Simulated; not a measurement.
# Slab bands of Ca(100), 13 layers

Aim: the slab bands of Ca(100), 13 layers, with their weight on the outer layers.

Main program and level: unnamed code; plane-wave DFT, PBE, built-in PAW.

### Step 1. The starting structure

The cell holds 13 atoms: 13 Ca. Its edges and angles: a = 3.946 Å, b = 3.946 Å, c = 51.480 Å, α = 90.0°, β = 90.0°, γ = 90.0°. Vacuum lies along c.

### Step 2. Relaxation

The structure is relaxed first, because levels and dipoles at a surface follow the positions of the outer atoms.

input.yaml

```yaml
crystal:
  lattice:
    - [3.945655839, 0.0, 0.0]
    - [0.0, 3.945655839, 0.0]
    - [0.0, 0.0, 51.48]
  atoms:
    - { symbol: Ca, position: [0.0, 0.0, 0.1748251748] }
    - { symbol: Ca, position: [0.5, 0.5, 0.229020979] }
    - { symbol: Ca, position: [0.0, 0.0, 0.2832167832] }
    - { symbol: Ca, position: [0.5, 0.5, 0.3374125874] }
    - { symbol: Ca, position: [0.0, 0.0, 0.3916083916] }
    - { symbol: Ca, position: [0.5, 0.5, 0.4458041958] }
    - { symbol: Ca, position: [0.0, 0.0, 0.5] }
    - { symbol: Ca, position: [0.5, 0.5, 0.5541958042] }
    - { symbol: Ca, position: [0.0, 0.0, 0.6083916084] }
    - { symbol: Ca, position: [0.5, 0.5, 0.6625874126] }
    - { symbol: Ca, position: [0.0, 0.0, 0.7167832168] }
    - { symbol: Ca, position: [0.5, 0.5, 0.770979021] }
    - { symbol: Ca, position: [0.0, 0.0, 0.8251748252] }
kpoints:
  mp_grid: { grid: [10, 10, 1] }
hamiltonian:
  xc: pbe
scf:
  occupations: { method: fermi_dirac, width: 0.1 }
  convergence: { dr2_threshold: 1.0e-08 }
efield:
  axis: 3
  dipole_correction: true
  ramp_position: 0.97
  ramp_width: 0.06
relax:
  f_tol: 0.01
  max_steps: 60
  constraints: [{ sites: [3, 4, 5, 6, 7, 8, 9] }]
output:
  write_potential: true
  write_density: true
  volumetric_format: npy
```

Launch:

```sh
$ dft run input.yaml --threads 4 --pin off --max-ram 6144MiB --backend cpu --events-out ev --progress --plain --runs-dir out
```

Numbers of over 12 decimals in the logs are rounded to 6 here.

The log of the run:

```text
Engine: dft, aarch64-unknown-linux-gnu
Pseudopotentials: kind: paw
Pseudopotential: Ca, paw, valence charge 10, recommended cutoff 420 eV (normal), Ca.paw
Functional definition: PBE
  parameter kappa = 0.804
  parameter beta = 0.066725
  exchange = pbe_x(kappa = kappa, mu = beta*pi^2/3)
  correlation = pbe_c(beta = beta)
Crystal: 13 atoms, lattice volume = 801.451 Å³
Basis set: ecut = 420 eV, 15805 PW (Γ), exchange–correlation on 54×54×720 points (8 copies of the dense FFT grid, shifted against one another)
Bands: 78, of which v1, the nominal top of the filled ones, is band 65 counted from 1 (64 counted from 0)
Symmetry: 8 space group operations
k-points: 21 of 100
Non-local potential: Ca, projectors of the file, l = 0: 3, l = 1: 2, l = 2: 2
PAW form: soft (Blöchl's): semilocal exchange-correlation on the pseudo side does not see the compensation charge
PAW one-centre angular grid: Ca, 110 points (default); XC on 64 Gauss nodes
Initial density: superposition of atomic densities (neutral atoms: chi_scale 0, normalization atom), corrected by the library's trained network
Initial wavefunctions: pseudopotential atomic-orbital guess
Functional: x = pbe(κ = 0.804, μ = 0.219515), c = pbe(β = 0.066725)
SCF iter   1: F=—  HF=-23618.638774 eV  |F-HF|=—  |Δ(HF+E_count)|=         —  Δρ=2.73e-3  dr2=1.35e1  ethr=1.77e-3  p=0.000 e·Å  D=9.84e-14 V/Å  ΔV_dip=-0.00 eV  dr2_dipole=7.10e-11  V_vac-E_F(+/−)=2.47/2.47 eV  ⟨swp⟩=15.5  Hψ=22657  notcnv=0  defer=1
efield: sawtooth ramp at fractional position 0.9700 (set: `efield.ramp_position`, or a place that a band, a saddle search or an elastic batch's reference lends), width 0.0600; the density the first Hamiltonian is built on has a dipole p = 0.000 e·Å; the dipole correction subtracts the counter field D = 9.84e-14 V/Å, which shifts the + side's vacuum level by -0.00 eV against the − side's; the planar-averaged density in the ramp window peaks in size at 4.2e-5 e/Å³
automatic band count: the SCF goes on with 91 bands, as 78 were too few: the levels above may hold too much charge
preconditioner: auto → LDOS  [metal: Δε(μ)=0.008 eV  Ē_g=2.400 eV  σ=0.100 eV  W_gap=0.02  n_scr=116 (ndim 8)  ℏωp=6.7 eV  f_vac=0.269  D(μ)=16.30/eV (n_scr^D=98)  β→1.0]
SCF iter   2: F=—  HF=-23618.538686 eV  |F-HF|=—  |Δ(HF+E_count)|=   1.00e-1  Δρ=6.98e-4  dr2=4.16e-2  ethr=1.77e-3  p=0.000 e·Å  D=5.93e-7 V/Å  ΔV_dip=-0.00 eV  dr2_dipole=2.81e-9  V_vac-E_F(+/−)=2.74/2.74 eV  ⟨swp⟩=1.9  Hψ=2236  notcnv=0
SCF iter   3: F=—  HF=-23618.539255 eV  |F-HF|=—  |Δ(HF+E_count)|=   5.69e-4  Δρ=6.35e-4  dr2=9.43e-3  ethr=3.20e-5  p=-0.000 e·Å  D=-1.70e-7 V/Å  ΔV_dip=0.00 eV  dr2_dipole=1.30e-9  V_vac-E_F(+/−)=2.75/2.75 eV  ⟨swp⟩=3.0  Hψ=3489  notcnv=0
SCF iter   4: F=—  HF=-23618.537902 eV  |F-HF|=—  |Δ(HF+E_count)|=   1.35e-3  Δρ=8.91e-5  dr2=1.74e-4  ethr=7.25e-6  p=-0.000 e·Å  D=-1.76e-7 V/Å  ΔV_dip=0.00 eV  dr2_dipole=1.05e-11  V_vac-E_F(+/−)=2.77/2.77 eV  ⟨swp⟩=2.0  Hψ=2508  notcnv=0
SCF iter   5: F=—  HF=-23618.537917 eV  |F-HF|=—  |Δ(HF+E_count)|=   1.52e-5  Δρ=2.27e-5  dr2=1.72e-5  ethr=1.34e-7  p=-0.000 e·Å  D=-2.87e-7 V/Å  ΔV_dip=0.00 eV  dr2_dipole=1.19e-10  V_vac-E_F(+/−)=2.78/2.78 eV  ⟨swp⟩=2.3  Hψ=3227  notcnv=0
SCF iter   6: F=—  HF=-23618.537888 eV  |F-HF|=—  |Δ(HF+E_count)|=   2.89e-5  Δρ=6.47e-6  dr2=1.10e-6  ethr=1.32e-8  p=-0.000 e·Å  D=-1.13e-7 V/Å  ΔV_dip=0.00 eV  dr2_dipole=9.17e-12  V_vac-E_F(+/−)=2.78/2.78 eV  ⟨swp⟩=2.0  Hψ=3168  notcnv=0
SCF iter   7: F=—  HF=-23618.538379 eV  |F-HF|=—  |Δ(HF+E_count)|=   4.91e-4  Δρ=3.86e-6  dr2=1.22e-7  ethr=8.45e-10  p=-0.000 e·Å  D=-1.88e-8 V/Å  ΔV_dip=0.00 eV  dr2_dipole=7.74e-12  V_vac-E_F(+/−)=2.78/2.78 eV  ⟨swp⟩=2.1  Hψ=3240  notcnv=0
SCF iter   8: F=—  HF=-23618.538379 eV  |F-HF|=—  |Δ(HF+E_count)|=   1.61e-8  Δρ=6.36e-7  dr2=3.99e-8  ethr=9.39e-11  p=-0.000 e·Å  D=-7.72e-9 V/Å  ΔV_dip=0.00 eV  dr2_dipole=8.05e-14  V_vac-E_F(+/−)=2.78/2.78 eV  ⟨swp⟩=2.0  Hψ=2969  notcnv=0
SCF iter   9: F=-23618.538379 eV  HF=-23618.538379 eV  |F-HF|=8.73e-11  |Δ(HF+E_count)|=   2.75e-9  Δρ=1.84e-7  dr2=7.06e-10  ethr=7.69e-12  p=-0.000 e·Å  D=-4.96e-9 V/Å  ΔV_dip=0.00 eV  dr2_dipole=6.25e-14  V_vac-E_F(+/−)=2.78/2.78 eV  ⟨swp⟩=7.7  Hψ=10613  notcnv=0
SCF 1 converged in 9 iterations: F = -23618.538379 eV  dr2 = 7.06e-10
  greatest PAW one-centre occupation: 0.996 electrons in one spin orbital (limit 2), on the Ca atom at site 12 (counted from 0), in its partial waves of l = 0
relax step   1: F+E_penalty+E_count = -23618.53837905 eV  Δ(F+E_penalty+E_count) = +0.000e0 eV  max|allowed force component| = 1.267e-1 eV/Å  Δτ_max = 0.0000 Å  (9 SCF iters, accepted)
Bands: 91, of which v1, the nominal top of the filled ones, is band 65 counted from 1 (64 counted from 0)
Initial density: handed on by an earlier stage of this run
Initial wavefunctions: those handed on with the density
iter 1 solved again at ethr=7.21e-4 eV; its pass at ethr=3.10e-3 eV (dr2=9.38e-1 eV) is discarded
SCF iter   1: F=—  HF=-23618.557667 eV  |F-HF|=—  |Δ(HF+E_count)|=         —  Δρ=1.02e-3  dr2=1.29e-1  ethr=7.21e-4  p=-0.000 e·Å  D=-4.96e-9 V/Å  ΔV_dip=0.00 eV  dr2_dipole=2.06e-10  V_vac-E_F(+/−)=2.79/2.79 eV  ⟨swp⟩=1.1  Hψ=6658  notcnv=0
efield: sawtooth ramp at fractional position 0.9700 (set: `efield.ramp_position`, or a place that a band, a saddle search or an elastic batch's reference lends), width 0.0600; the density the first Hamiltonian is built on has a dipole p = -0.000 e·Å; the dipole correction subtracts the counter field D = -4.96e-9 V/Å, which shifts the + side's vacuum level by +0.00 eV against the − side's; the planar-averaged density in the ramp window peaks in size at 1.9e-6 e/Å³
eigensolver tolerance schedule: the retry pair's looser diagonalisation over-reported the residual by 6.30 of it (diagonalisation noise at an unbounded share of the residual, at the tolerance the schedule requests for it); recorded, not acted on — ethr = c·dr2/N_el stays at c = 1.0e-1
preconditioner: auto → LDOS  [metal: Δε(μ)=0.007 eV  Ē_g=2.425 eV  σ=0.100 eV  W_gap=0.02  n_scr=116 (ndim 8)  ℏωp=6.7 eV  f_vac=0.273  D(μ)=16.27/eV (n_scr^D=98)  β→1.0]
SCF iter   2: F=—  HF=-23618.553883 eV  |F-HF|=—  |Δ(HF+E_count)|=   3.78e-3  Δρ=4.90e-4  dr2=1.33e-2  ethr=9.89e-5  p=-0.000 e·Å  D=-1.56e-7 V/Å  ΔV_dip=0.00 eV  dr2_dipole=3.22e-10  V_vac-E_F(+/−)=2.70/2.70 eV  ⟨swp⟩=1.8  Hψ=2739  notcnv=0
[...]
SCF 2 converged in 8 iterations: F = -23618.553158 eV  dr2 = 6.41e-9
relax step   2: F+E_penalty+E_count = -23618.55315848 eV  Δ(F+E_penalty+E_count) = -1.478e-2 eV  max|allowed force component| = 7.437e-2 eV/Å  Δτ_max = 0.1007 Å  (8 SCF iters, accepted)
SCF iter   1: F=—  HF=-23618.565185 eV  |F-HF|=—  |Δ(HF+E_count)|=         —  Δρ=1.58e-3  dr2=3.62e-1  ethr=2.71e-3  p=0.000 e·Å  D=4.95e-9 V/Å  ΔV_dip=-0.00 eV  dr2_dipole=8.09e-11  V_vac-E_F(+/−)=2.79/2.79 eV  ⟨swp⟩=5.4  Hψ=5282  notcnv=0
efield: sawtooth ramp at fractional position 0.9700 (set: `efield.ramp_position`, or a place that a band, a saddle search or an elastic batch's reference lends), width 0.0600; the density the first Hamiltonian is built on has a dipole p = 0.000 e·Å; the dipole correction subtracts the counter field D = 4.95e-9 V/Å, which shifts the + side's vacuum level by -0.00 eV against the − side's; the planar-averaged density in the ramp window peaks in size at 1.5e-6 e/Å³
preconditioner: auto → LDOS  [metal: Δε(μ)=0.016 eV  Ē_g=2.439 eV  σ=0.100 eV  W_gap=0.04  n_scr=116 (ndim 8)  ℏωp=6.7 eV  f_vac=0.281  D(μ)=16.30/eV (n_scr^D=98)  β→1.0]
SCF iter   2: F=—  HF=-23618.562127 eV  |F-HF|=—  |Δ(HF+E_count)|=   3.06e-3  Δρ=7.37e-4  dr2=6.01e-2  ethr=2.78e-4  p=-0.000 e·Å  D=-1.04e-6 V/Å  ΔV_dip=0.00 eV  dr2_dipole=2.65e-8  V_vac-E_F(+/−)=2.72/2.72 eV  ⟨swp⟩=2.0  Hψ=2283  notcnv=0
SCF iter   3: F=—  HF=-23618.560746 eV  |F-HF|=—  |Δ(HF+E_count)|=   1.38e-3  Δρ=3.45e-4  dr2=3.86e-3  ethr=4.62e-5  p=0.000 e·Å  D=5.13e-7 V/Å  ΔV_dip=-0.00 eV  dr2_dipole=4.81e-14  V_vac-E_F(+/−)=2.75/2.75 eV  ⟨swp⟩=2.0  Hψ=2011  notcnv=0
SCF iter   4: F=—  HF=-23618.560764 eV  |F-HF|=—  |Δ(HF+E_count)|=   1.75e-5  Δρ=2.21e-4  dr2=6.15e-4  ethr=2.97e-6  p=0.000 e·Å  D=2.67e-7 V/Å  ΔV_dip=-0.00 eV  dr2_dipole=2.18e-11  V_vac-E_F(+/−)=2.75/2.75 eV  ⟨swp⟩=2.0  Hψ=3036  notcnv=0
SCF iter   5: F=—  HF=-23618.560607 eV  |F-HF|=—  |Δ(HF+E_count)|=   1.57e-4  Δρ=4.40e-5  dr2=1.10e-4  ethr=4.73e-7  p=0.000 e·Å  D=2.07e-7 V/Å  ΔV_dip=-0.00 eV  dr2_dipole=1.32e-12  V_vac-E_F(+/−)=2.76/2.76 eV  ⟨swp⟩=2.0  Hψ=2852  notcnv=0
SCF iter   6: F=—  HF=-23618.560613 eV  |F-HF|=—  |Δ(HF+E_count)|=   5.61e-6  Δρ=1.66e-5  dr2=3.15e-6  ethr=8.49e-8  p=0.000 e·Å  D=6.11e-8 V/Å  ΔV_dip=-0.00 eV  dr2_dipole=9.06e-12  V_vac-E_F(+/−)=2.76/2.76 eV  ⟨swp⟩=2.0  Hψ=2322  notcnv=0
SCF iter   7: F=—  HF=-23618.561088 eV  |F-HF|=—  |Δ(HF+E_count)|=   4.76e-4  Δρ=2.44e-6  dr2=1.49e-7  ethr=2.43e-9  p=0.000 e·Å  D=2.80e-8 V/Å  ΔV_dip=-0.00 eV  dr2_dipole=3.75e-12  V_vac-E_F(+/−)=2.76/2.76 eV  ⟨swp⟩=2.3  Hψ=3545  notcnv=0
SCF iter   8: F=—  HF=-23618.561088 eV  |F-HF|=—  |Δ(HF+E_count)|=   5.65e-8  Δρ=1.30e-6  dr2=4.31e-8  ethr=1.14e-10  p=0.000 e·Å  D=5.43e-9 V/Å  ΔV_dip=-0.00 eV  dr2_dipole=2.63e-15  V_vac-E_F(+/−)=2.77/2.77 eV  ⟨swp⟩=2.1  Hψ=2960  notcnv=0
SCF iter   9: F=-23618.561088 eV  HF=-23618.561088 eV  |F-HF|=4.00e-10  |Δ(HF+E_count)|=   4.04e-9  Δρ=3.21e-7  dr2=2.48e-9  ethr=7.69e-12  p=0.000 e·Å  D=3.79e-9 V/Å  ΔV_dip=-0.00 eV  dr2_dipole=1.68e-13  V_vac-E_F(+/−)=2.77/2.77 eV  ⟨swp⟩=7.4  Hψ=11146  notcnv=0
SCF 3 converged in 9 iterations: F = -23618.561088 eV  dr2 = 2.48e-9
  greatest PAW one-centre occupation: 0.996 electrons in one spin orbital (limit 2), on the Ca atom at site 0 (counted from 0), in its partial waves of l = 0
relax step   3: F+E_penalty+E_count = -23618.56108825 eV  Δ(F+E_penalty+E_count) = -7.930e-3 eV  max|allowed force component| = 6.366e-3 eV/Å  Δτ_max = 0.1619 Å  (9 SCF iters, accepted)
NSCF: frozen V_eff on 21 k-points
the search or the solves at the SCF's close seem to have found levels that the self-consistency loop had missed (the run counts 2). By its estimate they hold 2.15e-11 electrons. The energies and the density leave them out; if the run goes on with those levels, later outputs use occupations computed again with them
WARN: The output density's exchange-correlation potential varies sharply where the density is thin. Do not read a vacuum level from v_tot or v_xc, or from such a field of the output density. On a cell that repeats whose density bears no net charge and no dipole along the vacuum's axis use v_es (v_loc + v_h of the components); under efield.dipole_correction with no amplitude use v_es + v_field, which holds any externa [...]
SCF converged after 9 iterations
Free energy (F): -23618.561088 eV
Harris-Foulkes:  -23618.561088 eV  (|F-HF|=4.00e-10)
Internal energy: -23618.033083 eV  (E = F + TS)
E sigma→0 (E₀):  -23618.297086 eV
Entropy (-TS):   -0.528005 eV (-40.616 meV/atom)
Fermi energy:    2.574376 eV
Dipole field:    D = 0.000000 V/Å  (p = 0.000001 e·Å, saw-weighted, corrected)
Work function:   Φ+ = 2.7652 eV   Φ− = 2.7652 eV
Levels:          The Fermi level and band energies are counted from a zero that moves with the ramp; work functions are not
--- Per-component energies (eV) ---
  E_band       = -2596.927892
  E_kinetic    = 3578.082179
  E_local      = -88845.620750  (includes V_loc(G=0)·N_el)
  E_nonlocal   = 827.285093
  E_hartree    = 42440.114893
  E_xc         = -1764.407080
  E_vxc        = -2199.012597  (∫ρ·V_xc dr)
  E_paw        = -11156.965145  (= ΣΔE_a)
  E_vpaw       = -837.897258  (= ΣTr[D̂ρ^β])
  E_aug_tail   = -0.000079  (compensation charges beyond the density's cutoff)
  E_efield     = 0.000000  (sawtooth field / dipole correction)
  E_vefield    = 0.000000  (∫n·V_field dr)
  E_ewald      = 31303.477806
  E_smearing   = -0.528005  (= −TS)
  E_closure    = -0.000000  (closes the sum)
  Σ components = -23618.561088   (vs F -23618.561088, Δ=0.00e0)
--- Forces (eV/Å), atoms counted from 1 ---
  atom   1  Ca    -0.00000000     0.00000000    -0.00636565
  atom   2  Ca    -0.00000000     0.00000000     0.00542678
  atom   3  Ca     0.00000000     0.00000000     0.00067702
  atom   4  Ca    -0.00000000     0.00000000     0.04781481
  atom   5  Ca     0.00000000     0.00000000    -0.00393618
  atom   6  Ca     0.00000000     0.00000000     0.00046635
  atom   7  Ca     0.00000000     0.00000000     0.00000004
  atom   8  Ca    -0.00000000     0.00000000    -0.00046638
  atom   9  Ca    -0.00000000     0.00000000     0.00393613
  atom  10  Ca     0.00000000     0.00000000    -0.04781497
  atom  11  Ca     0.00000000     0.00000000    -0.00067671
  atom  12  Ca     0.00000000     0.00000000    -0.00542721
  atom  13  Ca    -0.00000000     0.00000000     0.00636596
  max |Σ_I F_I| component: 1.25e-8 eV/Å
--- Band table (eV; the first three rows and the last of 21) ---
  k-point 0: bands = [... 61 lower, 1.1079, 1.4918, 1.8244, 2.0619, 3.0965, 3.0974, 3.1476, 3.1602, ... 22 higher]
  k-point 1: bands = [... 61 lower, 1.1988, 1.5807, 1.9126, 2.1516, 3.1240, 3.1279, 3.1619, 3.1672, ... 22 higher]
  k-point 2: bands = [... 61 lower, 1.4568, 1.8318, 2.1609, 2.4004, 3.0160, 3.0210, 3.0937, 3.1747, ... 22 higher]
  k-point 20: bands = [... 61 lower, 2.6104, 2.7142, 2.7368, 2.7779, 3.1030, 3.1030, 3.1030, 3.1030, ... 22 higher]
--- Relaxed structure (3 steps of the walk, 3 accepted, 0 SCFs on fresh bases) ---
  F+E_penalty+E_count = -23618.56108825 eV   max|allowed force component| = 6.366e-3 eV/Å
  atoms:
    - { symbol: Ca, position: [0, 0.0, 0.179926] }
    - { symbol: Ca, position: [0.5, 0.5, 0.231435] }
    - { symbol: Ca, position: [0, 0.0, 0.284332] }
    - { symbol: Ca, position: [0.5, 0.5, 0.337413] }
    - { symbol: Ca, position: [0.0, 0.0, 0.3916083916] }
    - { symbol: Ca, position: [0.5, 0.5, 0.445804] }
    - { symbol: Ca, position: [0.0, 0.0, 0.5] }
    - { symbol: Ca, position: [0.5, 0.5, 0.5541958042] }
    - { symbol: Ca, position: [0.0, 0.0, 0.6083916084] }
    - { symbol: Ca, position: [0.5, 0.5, 0.662587] }
    - { symbol: Ca, position: [0, 0.0, 0.715668] }
    - { symbol: Ca, position: [0.5, 0.5, 0.768565] }
    - { symbol: Ca, position: [0.0, 0.0, 0.820074] }
```

It took 2.2 min on 4 threads of Arm Neoverse V2, shared host; peak memory 2.2 GiB; 8.7 min of CPU time.

Step by step:

```tsv
step	energy less that of the first step (eV)	largest force component (eV/Å)
1	0.0000	0.1267
2	-0.0148	0.0744
3	-0.0227	0.0064
```

Forces are held to the 8 operations that the run works with; a distortion that breaks them can't arise in this run.

The atoms that moved most (Å):

```tsv
atom	dx	dy	dz	length
Ca13	0.000	0.000	-0.263	0.263
Ca1	0.000	0.000	0.263	0.263
Ca12	0.000	0.000	-0.124	0.124
Ca2	0.000	0.000	0.124	0.124
Ca11	0.000	0.000	-0.057	0.057
Ca3	0.000	0.000	0.057	0.057
```

The relaxed structure:

```cif
data_structure
_symmetry_space_group_name_H-M 'P 1'
_symmetry_Int_Tables_number 1
_cell_length_a 3.9457
_cell_length_b 3.9457
_cell_length_c 51.4800
_cell_angle_alpha 90.000
_cell_angle_beta 90.000
_cell_angle_gamma 90.000
_cell_volume 801.45
loop_
_atom_site_label
_atom_site_type_symbol
_atom_site_fract_x
_atom_site_fract_y
_atom_site_fract_z
_atom_site_occupancy
Ca1 Ca 0.00000 0.00000 0.17993 1
Ca2 Ca 0.50000 0.50000 0.23144 1
Ca3 Ca 0.00000 0.00000 0.28433 1
Ca4 Ca 0.50000 0.50000 0.33741 1
Ca5 Ca 0.00000 0.00000 0.39161 1
Ca6 Ca 0.50000 0.50000 0.44580 1
Ca7 Ca 0.00000 0.00000 0.50000 1
Ca8 Ca 0.50000 0.50000 0.55420 1
Ca9 Ca 0.00000 0.00000 0.60839 1
Ca10 Ca 0.50000 0.50000 0.66259 1
Ca11 Ca 0.00000 0.00000 0.71567 1
Ca12 Ca 0.50000 0.50000 0.76856 1
Ca13 Ca 0.00000 0.00000 0.82007 1
```

Numbers from this step:

```
energy at zero smearing   : -23618.2971 eV
work function, upper face : 2.765 eV
```

The relaxation took 3 steps and lowered the energy by 0.023 eV; the largest force on the free atoms ends at 0.0064 eV/Å.

The work function of the upper face is 2.77 eV.

(Continued in part 2 of 2.)

[Logs are printed without paths, hosts, clocks, repeated set-up lines and the standing remarks that a program may print on its own settings, such as how far it seeks lower states.]

[Hosts, paths, dates, database ids (printed as entryN), source tags and the programs' standing remarks are cut or masked in the printed files.]

[Maps of the electrostatic potential energy from the program leave out the sawtooth potential of an applied field or a dipole correction, so their vacuum need not be flat; planar profiles and work functions include it.]
